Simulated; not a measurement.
**A GaN/AlN heterostructure: alignment and tunnelling**

Is the second crystal in GaN/AlN a barrier for electrons, for holes, or both? The lead is GaN wurtzite(0001) and the layer set into it AlN wurtzite(0001), on a common net of side 3.22 Å (+0.0 % and +2.9 % against typed lattice constants near PBE's). Layer spacings come from each crystal relaxed along the normal on that net, and the joins take bond lengths estimated from both crystals. The first steps treat the bulk crystals alone. LDA has lattice constants of its own, so the true strain differs.

Calculated with an electronic-structure code; LDA DFT, plane waves, PAW files, in the first sound run; inputs show where later runs differ.

Report form: the programs' logs are mostly left out.

## 1. The structure

The structure is hexagonal, space group P6_3mc (No. 186). The conventional cell has a = 3.220 Å, b = 3.220 Å, c = 5.240 Å, α = 90.00°, β = 90.00°, γ = 120.00°. Nearest to Ga lie 4 N at 1.97 to 1.98 Å. Nearest to N lie 4 Ga at 1.97 to 1.98 Å. Farther neighbours and most contacts between anions are not listed.

## 2. Relaxing along the normal, strain 0, crystal GaN wurtzite(0001)

The crystal is held to the common net and relaxed along the normal.

File input.yaml:

```yaml
crystal:
  lattice:
    - [3.22, 0.0, 0.0]
    - [-1.61, 2.7886018002, 0.0]
    - [0.0, 0.0, 5.24]
  atoms:
    - { symbol: Ga, position: [0.3333333333, 0.6666666667, 0.0] }
    - { symbol: "N", position: [0.3333333333, 0.6666666667, 0.377] }
    - { symbol: Ga, position: [0.6666666667, 0.3333333333, 0.5] }
    - { symbol: "N", position: [0.6666666667, 0.3333333333, 0.877] }
kpoints:
  mp_grid: { grid: [8, 8, 4] }
scf:
  occupations: { method: fixed }
  max_iter: 120
hamiltonian:
  xc: lda
output: {}
relax:
  f_tol: 0.01
  max_steps: 40
  cell: { fix: [a, b, angles] }
```

On the command line:

```
$ dft run input.yaml --threads 4 --pin off --max-ram 16384MiB --backend cpu --events-out ev --progress --plain --runs-dir out
```

The job ended after 4.7 s (4 threads of Arm Neoverse V2, shared host; peak memory 0.35 GiB; 15 s of CPU time).

The steps of the relaxation:

```
step  energy less that of the first step (eV)  largest force component (eV/Å)  pressure (GPa)  volume (Å³)
   1                                   0.0000                          0.0069          -11.03        47.05
   2                                  -0.0489                          0.0471           -7.07        45.94
   3                                  -0.0519                          0.0232           -6.01        45.67
   4                                  -0.0519                          0.0134           -6.03        45.68
   5                                  -0.0519                          0.0001           -6.05        45.68
  6*                                  -0.0474                          0.0010           -6.18        45.68
   7                                  -0.0475                          0.0001           -6.06        45.65
  8*                                  -0.0475                          0.0001           -6.07        45.65
```

Relaxation steps marked * repeat the geometry before them on a plane-wave basis chosen anew for their cell, so energy and pressure can jump there.

Forces are held to the 12 operations that the run works with; a distortion that breaks them can't arise in this run.

| conventional cell, symmetrised | before | after | change |
| --- | --- | --- | --- |
| a (Å) | 3.220 | 3.220 | +0.0 % |
| b (Å) | 3.220 | 3.220 | +0.0 % |
| c (Å) | 5.240 | 5.084 | -3.0 % |
| volume (Å³/atom) | 11.76 | 11.41 | -3.0 % |

The atoms that moved most (Å, as changes of fractional coordinates times the final cell):

```
atom     dx     dy      dz  length
  N2  0.000  0.000   0.012   0.012
 Ga3  0.000  0.000  -0.012   0.012
 Ga1  0.000  0.000  -0.012   0.012
  N4  0.000  0.000   0.012   0.012
```

The relaxed structure:

```xyz
4
Lattice="3.2200 0.0000 0.0000 -1.6100 2.7886 0.0000 0.0000 0.0000 5.0841" Properties=species:S:1:pos:R:3 pbc="T T T"
Ga    0.0000    1.8591   -0.0119
N     0.0000    1.8591    1.9287
Ga    1.6100    0.9295    2.5301
N     1.6100    0.9295    4.4707
```

This step gave:

| Property | Result |
| --- | --- |
| free energy | -8164.1325 eV |
| Fermi energy | 9.409 eV |
| pressure | -6.067 GPa |

The relaxation ends with a largest force component of 8.2e-5 eV/Å.

## 3. The bulk crystal and its band edges, strain 0, crystal GaN wurtzite(0001)

The band edges of this cell are searched, off the mesh as well.

File input.yaml:

```yaml
crystal:
  lattice:
    - [3.22, 0.0, 0.0]
    - [-1.61, 2.7886018002, 0.0]
    - [0.0, 0.0, 5.0841353663]
  atoms:
    - { symbol: Ga, position: [0.3333333333, 0.6666666667, -0.0023469093] }
    - { symbol: "N", position: [0.3333333333, 0.6666666667, 0.3793469093] }
    - { symbol: Ga, position: [0.6666666667, 0.3333333333, 0.4976530907] }
    - { symbol: "N", position: [0.6666666667, 0.3333333333, 0.8793469093] }
kpoints:
  mp_grid: { grid: [12, 12, 6] }
  band_path: { path: [VBM, CBM], npoints: 24 }
scf:
  occupations: { method: fixed }
  max_iter: 120
hamiltonian:
  xc: lda
output:
  eigenvalues: true
checkpoint:
  write: GaN.run
  compress: false
  write_wavefunctions: false
```

Wall time 2.7 s (4 threads); peak memory 0.38 GiB.

Numbers from this step:

```yaml
free_energy: -8164.1330 eV
fermi_energy: 9.408 eV
gap_on_the_k_mesh: 1.876 eV
gap_on_path: 1.876 eV, by band count; negative where bands overlap
edge_places_on_path: 0, 0 1/A along the path
```

Levels at VBM (eV): -7.08, -1.26, -1.26, -0.12, -0.12, 0.00, 1.88, 3.74.

The searched edges give 1.88 eV, as on the mesh.

## 4. Relaxing along the normal, strain 0.0288, crystal AlN wurtzite(0001)

System of this step: AlN. The structure is hexagonal, space group P6_3mc (No. 186). The conventional cell has a = 3.220 Å, b = 3.220 Å, c = 4.919 Å, α = 90.00°, β = 90.00°, γ = 120.00°. Nearest to Al lie 4 N at 1.88 to 1.95 Å. N has 4 Al at 1.88 to 1.95 Å nearest. Farther neighbours and most contacts between anions are not listed.

File input.yaml:

```yaml
crystal:
  lattice:
    - [3.22, 0.0, 0.0]
    - [-1.61, 2.7886018002, 0.0]
    - [0.0, 0.0, 4.9189584665]
  atoms:
    - { symbol: Al, position: [0.3333333333, 0.6666666667, 0.0] }
    - { symbol: "N", position: [0.3333333333, 0.6666666667, 0.382] }
    - { symbol: Al, position: [0.6666666667, 0.3333333333, 0.5] }
    - { symbol: "N", position: [0.6666666667, 0.3333333333, 0.882] }
kpoints:
  mp_grid: { grid: [8, 8, 6] }
scf:
  occupations: { method: fixed }
  max_iter: 120
hamiltonian:
  xc: lda
output: {}
relax:
  f_tol: 0.01
  max_steps: 40
  cell: { fix: [a, b, angles] }
```

Run time: 3.5 s. Hardware: 4 threads; peak memory 0.31 GiB; 10 s of CPU time.

The steps of the relaxation:

| step | energy less that of the first step (eV) | largest force component (eV/Å) | pressure (GPa) | volume (Å³) |
| --- | --- | --- | --- | --- |
| 1 | 0.0000 | 0.4291 | -14.04 | 44.17 |
| 2 | -0.0250 | 0.3279 | -12.31 | 43.61 |
| 3 | -0.0401 | 0.0063 | -11.59 | 43.23 |
| 4 | -0.0412 | 0.0139 | -10.95 | 43.05 |
| 5 | -0.0411 | 0.0012 | -11.07 | 43.08 |
| 6* | -0.0376 | 0.0010 | -11.21 | 43.08 |
| 7 | -0.0378 | 0.0002 | -11.06 | 43.03 |
| 8* | -0.0377 | 0.0002 | -11.06 | 43.03 |

Relaxation steps marked * repeat the geometry before them on a plane-wave basis chosen anew for their cell, so energy and pressure can jump there.

The run keeps the 12 symmetry operations that it works with, so distortions that break them were not tested.

```csv
"conventional cell, symmetrised",before,after,change
a (Å),3.220,3.220,+0.0 %
b (Å),3.220,3.220,+0.0 %
c (Å),4.919,4.792,-2.6 %
volume (Å³/atom),11.04,10.76,-2.6 %
```

The atoms that moved most (Å, as changes of fractional coordinates times the final cell):

```csv
atom,dx,dy,dz,length
Al1,0.000,0.000,-0.034,0.034
N4,0.000,0.000,0.034,0.034
N2,0.000,0.000,0.034,0.034
Al3,0.000,0.000,-0.034,0.034
```

The relaxed structure:

```xyz
4
Lattice="3.2200 0.0000 0.0000 -1.6100 2.7886 0.0000 0.0000 0.0000 4.7922" Properties=species:S:1:pos:R:3 pbc="T T T"
Al    0.0000    1.8591   -0.0339
N     0.0000    1.8591    1.8646
Al    1.6100    0.9295    2.3622
N     1.6100    0.9295    4.2607
```

This step gave:

- free energy: -1779.5202 eV
- Fermi energy: 6.956 eV
- pressure: -11.06 GPa

The relaxation ends with a largest force component of 1.7e-4 eV/Å.

## 5. Band edges, strain 0.0288, crystal AlN wurtzite(0001)

The band edges of the next crystal.

File input.yaml:

```yaml
crystal:
  lattice:
    - [3.22, 0.0, 0.0]
    - [-1.61, 2.7886018002, 0.0]
    - [0.0, 0.0, 4.7922472297]
  atoms:
    - { symbol: Al, position: [0.3333333333, 0.6666666667, -0.0070804874] }
    - { symbol: "N", position: [0.3333333333, 0.6666666667, 0.3890804874] }
    - { symbol: Al, position: [0.6666666667, 0.3333333333, 0.4929195126] }
    - { symbol: "N", position: [0.6666666667, 0.3333333333, 0.8890804874] }
kpoints:
  mp_grid: { grid: [12, 12, 6] }
  band_path: { path: [VBM, CBM], npoints: 24 }
scf:
  occupations: { method: fixed }
  max_iter: 120
hamiltonian:
  xc: lda
output:
  eigenvalues: true
checkpoint:
  write: AlN.run
  compress: false
  write_wavefunctions: false
```

Wall time 1.5 s (4 threads); peak memory 0.33 GiB.

Numbers from this step:

```
free energy       : -1779.5203 eV
gap on the k-mesh : 3.550 eV
gap on path       : 3.550 eV, by band count; negative where bands overlap
```

Levels at VBM (eV): -6.05, -1.60, -1.60, -0.73, -0.73, 0.00, 3.55, 5.28.

The searched edges give 3.55 eV, as on the mesh.

## 6. T(E) of the stack, stack GaN 16 / AlN 4, barrier thickness 4.81 Å

This step: LDA DFT, plane waves, PAW files; ballistic transmission by layer matching, the first crystal as both leads.

System of this step: GaN (16) / AlN (4). The cell holds 20 atoms: 10 N, 8 Ga and 2 Al. Cell: a = 3.220 Å, b = 3.220 Å, c = 25.129 Å, α = 90.0°, β = 90.0°, γ = 120.0°. Regions: 0: GaN, 16 atoms (8 N and 8 Ga); 1: AlN, 4 atoms (2 N and 2 Al). The structure's axis is c.

The layer is set into the first crystal, whose middle serves as both leads. T(E) is solved over a window about the lead's gap, at the wavevectors (0, 0).

File input.yaml:

```yaml
crystal:
  lattice:
    - [3.22, 0.0, 0.0]
    - [-1.61, 2.7886018002, 0.0]
    - [0.0, 0.0, 25.1287886949]
  atoms:
    - { symbol: "N", position: [0.3333333333, 0.6666666667, 0.0] }
    - { symbol: Ga, position: [0.6666666667, 0.3333333333, 0.0239360778] }
    - { symbol: "N", position: [0.6666666667, 0.3333333333, 0.1011615687] }
    - { symbol: Ga, position: [0.3333333333, 0.6666666667, 0.1250976465] }
    - { symbol: "N", position: [0.3333333333, 0.6666666667, 0.2023231373] }
    - { symbol: Ga, position: [0.6666666667, 0.3333333333, 0.2262592151] }
    - { symbol: "N", position: [0.6666666667, 0.3333333333, 0.303484706] }
    - { symbol: Ga, position: [0.3333333333, 0.6666666667, 0.3274207838] }
    - { symbol: "N", position: [0.3333333333, 0.6666666667, 0.4046462747] }
    - { symbol: Ga, position: [0.6666666667, 0.3333333333, 0.4285823525] }
    - { symbol: "N", position: [0.6666666667, 0.3333333333, 0.5058078433] }
    - { symbol: Ga, position: [0.3333333333, 0.6666666667, 0.5297439211] }
    - { symbol: "N", position: [0.3333333333, 0.6666666667, 0.606969412] }
    - { symbol: Ga, position: [0.6666666667, 0.3333333333, 0.6309054898] }
    - { symbol: "N", position: [0.6666666667, 0.3333333333, 0.7081309807] }
    - { symbol: Ga, position: [0.3333333333, 0.6666666667, 0.7320670585] }
    - { symbol: "N", position: [0.3333333333, 0.6666666667, 0.8086542037] }
    - { symbol: Al, position: [0.6666666667, 0.3333333333, 0.8284570794] }
    - { symbol: "N", position: [0.6666666667, 0.3333333333, 0.904007929] }
    - { symbol: Al, position: [0.3333333333, 0.6666666667, 0.9238108048] }
kpoints:
  mp_grid: { grid: [12, 12, 1] }
scf:
  occupations: { method: fixed }
  max_iter: 120
hamiltonian:
  xc: lda
output:
  eigenvalues: true
  transmission:
    leads: [[6, 10]]
    kpoints: [[0.0, 0.0]]
    e_range: [-1.5, 3.9]
    de: 0.07
  write_potential: true
  write_density: true
  volumetric_format: npy
```

Elapsed: 14 s, on 4 threads; peak memory 0.89 GiB; 53 s of CPU time.

The run converged, but its result is set aside: the leads' potential steps by 301 meV from one period to the next, far too much for a lead.

## 7. Transmission through the layer, 24 atoms

System of this step: GaN (16) / AlN (8). The cell holds 24 atoms: 12 N, 8 Ga and 4 Al. Its edges and angles: a = 3.220 Å, b = 3.220 Å, c = 29.921 Å, α = 90.0°, β = 90.0°, γ = 120.0°. Regions: 0: GaN, 16 atoms (8 N and 8 Ga); 1: AlN, 8 atoms (4 N and 4 Al). The structure's axis is c.

A thicker layer on the same net, with the same lead.

File input.yaml:

```yaml
crystal:
  lattice:
    - [3.22, 0.0, 0.0]
    - [-1.61, 2.7886018002, 0.0]
    - [0.0, 0.0, 29.9210359246]
  atoms:
    - { symbol: "N", position: [0.3333333333, 0.6666666667, 0.0] }
    - { symbol: Ga, position: [0.6666666667, 0.3333333333, 0.0201024003] }
    - { symbol: "N", position: [0.6666666667, 0.3333333333, 0.0849592136] }
    - { symbol: Ga, position: [0.3333333333, 0.6666666667, 0.1050616139] }
    - { symbol: "N", position: [0.3333333333, 0.6666666667, 0.1699184273] }
    - { symbol: Ga, position: [0.6666666667, 0.3333333333, 0.1900208275] }
    - { symbol: "N", position: [0.6666666667, 0.3333333333, 0.2548776409] }
    - { symbol: Ga, position: [0.3333333333, 0.6666666667, 0.2749800412] }
    - { symbol: "N", position: [0.3333333333, 0.6666666667, 0.3398368545] }
    - { symbol: Ga, position: [0.6666666667, 0.3333333333, 0.3599392548] }
    - { symbol: "N", position: [0.6666666667, 0.3333333333, 0.4247960682] }
    - { symbol: Ga, position: [0.3333333333, 0.6666666667, 0.4448984684] }
    - { symbol: "N", position: [0.3333333333, 0.6666666667, 0.5097552818] }
    - { symbol: Ga, position: [0.6666666667, 0.3333333333, 0.5298576821] }
    - { symbol: "N", position: [0.6666666667, 0.3333333333, 0.5947144954] }
    - { symbol: Ga, position: [0.3333333333, 0.6666666667, 0.6148168957] }
    - { symbol: "N", position: [0.3333333333, 0.6666666667, 0.6791376028] }
    - { symbol: Al, position: [0.6666666667, 0.3333333333, 0.6957687877] }
    - { symbol: "N", position: [0.6666666667, 0.3333333333, 0.7592191755] }
    - { symbol: Al, position: [0.3333333333, 0.6666666667, 0.7758503604] }
    - { symbol: "N", position: [0.3333333333, 0.6666666667, 0.8393007483] }
    - { symbol: Al, position: [0.6666666667, 0.3333333333, 0.8559319332] }
    - { symbol: "N", position: [0.6666666667, 0.3333333333, 0.919382321] }
    - { symbol: Al, position: [0.3333333333, 0.6666666667, 0.9360135059] }
kpoints:
  mp_grid: { grid: [12, 12, 1] }
scf:
  occupations: { method: fixed }
  max_iter: 120
hamiltonian:
  xc: lda
output:
  eigenvalues: true
  transmission:
    leads: [[6, 10]]
    kpoints: [[0.0, 0.0]]
    e_range: [-1.5, 3.9]
    de: 0.07
  write_potential: true
  write_density: true
  volumetric_format: npy
  elf: true
```

The job ended after 19 s (4 threads; peak memory 1.1 GiB; 75 s of CPU time).

The run converged, but its result is set aside: the leads' potential steps by 510 meV from one period to the next, far too much for a lead.

## 8. Transmission through the layer, 28 atoms

System of this step: GaN (16) / AlN (12). The cell holds 28 atoms: 14 N, 8 Ga and 6 Al. Its edges and angles: a = 3.220 Å, b = 3.220 Å, c = 34.713 Å, α = 90.0°, β = 90.0°, γ = 120.0°. Regions: 0: GaN, 16 atoms (8 N and 8 Ga); 1: AlN, 12 atoms (6 N and 6 Al). The structure's axis is c.

File input.yaml:

```yaml
crystal:
  lattice:
    - [3.22, 0.0, 0.0]
    - [-1.61, 2.7886018002, 0.0]
    - [0.0, 0.0, 34.7132831543]
  atoms:
    - { symbol: "N", position: [0.3333333333, 0.6666666667, 0.0] }
    - { symbol: Ga, position: [0.6666666667, 0.3333333333, 0.0173272185] }
    - { symbol: "N", position: [0.6666666667, 0.3333333333, 0.0732304021] }
    - { symbol: Ga, position: [0.3333333333, 0.6666666667, 0.0905576206] }
    - { symbol: "N", position: [0.3333333333, 0.6666666667, 0.1464608042] }
    - { symbol: Ga, position: [0.6666666667, 0.3333333333, 0.1637880226] }
    - { symbol: "N", position: [0.6666666667, 0.3333333333, 0.2196912063] }
    - { symbol: Ga, position: [0.3333333333, 0.6666666667, 0.2370184247] }
    - { symbol: "N", position: [0.3333333333, 0.6666666667, 0.2929216083] }
    - { symbol: Ga, position: [0.6666666667, 0.3333333333, 0.3102488268] }
    - { symbol: "N", position: [0.6666666667, 0.3333333333, 0.3661520104] }
    - { symbol: Ga, position: [0.3333333333, 0.6666666667, 0.3834792289] }
    - { symbol: "N", position: [0.3333333333, 0.6666666667, 0.4393824125] }
    - { symbol: Ga, position: [0.6666666667, 0.3333333333, 0.456709631] }
    - { symbol: "N", position: [0.6666666667, 0.3333333333, 0.5126128146] }
    - { symbol: Ga, position: [0.3333333333, 0.6666666667, 0.5299400331] }
    - { symbol: "N", position: [0.3333333333, 0.6666666667, 0.5853811211] }
    - { symbol: Al, position: [0.6666666667, 0.3333333333, 0.5997163334] }
    - { symbol: "N", position: [0.6666666667, 0.3333333333, 0.6544072517] }
    - { symbol: Al, position: [0.3333333333, 0.6666666667, 0.6687424639] }
    - { symbol: "N", position: [0.3333333333, 0.6666666667, 0.7234333822] }
    - { symbol: Al, position: [0.6666666667, 0.3333333333, 0.7377685945] }
    - { symbol: "N", position: [0.6666666667, 0.3333333333, 0.7924595128] }
    - { symbol: Al, position: [0.3333333333, 0.6666666667, 0.806794725] }
    - { symbol: "N", position: [0.3333333333, 0.6666666667, 0.8614856433] }
    - { symbol: Al, position: [0.6666666667, 0.3333333333, 0.8758208556] }
    - { symbol: "N", position: [0.6666666667, 0.3333333333, 0.9305117739] }
    - { symbol: Al, position: [0.3333333333, 0.6666666667, 0.9448469861] }
kpoints:
  mp_grid: { grid: [12, 12, 1] }
scf:
  occupations: { method: fixed }
  max_iter: 120
hamiltonian:
  xc: lda
output:
  eigenvalues: true
  dos: { projected: true, e_range: [-5, 7], de: 0.05 }
  transmission:
    leads: [[6, 10]]
    kpoints: [[0.0, 0.0]]
    e_range: [-1.5, 3.9]
    de: 0.07
  write_potential: true
  write_density: true
  volumetric_format: npy
checkpoint:
  write: b12.run
  compress: false
  write_wavefunctions: false
```

It took 28 s on 4 threads; peak memory 1.3 GiB.

The run converged, but its result is set aside: the leads' potential steps by 653 meV from one period to the next, far too much for a lead.

## 9. Band offsets

This step: Band offsets by the line-up of averaged potentials, LDA DFT, plane waves, PAW files.

The middles of both crystals in the thickest stack are taken as bulk-like. The averaged potential there ties each bulk run's band edges to one scale.

File align.yaml:

```yaml
offset:
  left: { bulk: { run: GaN.run }, window: [5.502, 12.276], period: 5.0841 }
  right: { bulk: { run: AlN.run }, window: [23.92, 28.718], period: 4.7922 }
  interface: { run: b12.run, axis: 3 }
```

On the command line:

```
$ dft align-bands align.yaml -- --threads 4 --pin off
```

Wall time 9 s (4 threads).

This step gave:

```yaml
valence_band_offset: -0.5568 eV
conduction_band_offset: 1.117 eV
line_up_of_the_mean_potentials: -0.1128 eV
climb_of_the_potential_across_the_left_window: -0.8640 eV
climb_of_the_potential_across_the_right_window: 0.9140 eV
```

The valence offset is -0.56 eV. The program warns that the averaged potential varies by up to 0.91 eV inside a window, over its limit of 0.03 eV, so these middles are not quite bulk-like. The climbs have opposite signs, a built-in field, so the offset depends on where the windows lie. By hand: the valence edge lies +4.271 eV from the mean potential in the first crystal and +3.827 eV in the second, and the means differ by -0.113 eV across the join, so the offset is (+3.827) − (+4.271) + (-0.113) = -0.557 eV.

## 10. The alignment as a diagram

This step: Band alignment, LDA DFT, plane waves, PAW files.

No new run: the edges on one scale.

Band alignment, in eV, zero at the valence edge of the left side:

```
           conduction bottom  valence top
GaN (LDA)               1.88         0.00
AlN (LDA)               2.99        -0.56
```

[end of part 1 of 2]

[Logs are printed without paths, hosts, clocks, repeated set-up lines and the standing remarks that a program may print on its own settings, such as how far it seeks lower states.]

[Hosts, paths, dates, database ids (printed as entryN), source tags and the programs' standing remarks are cut or masked in the printed files.]
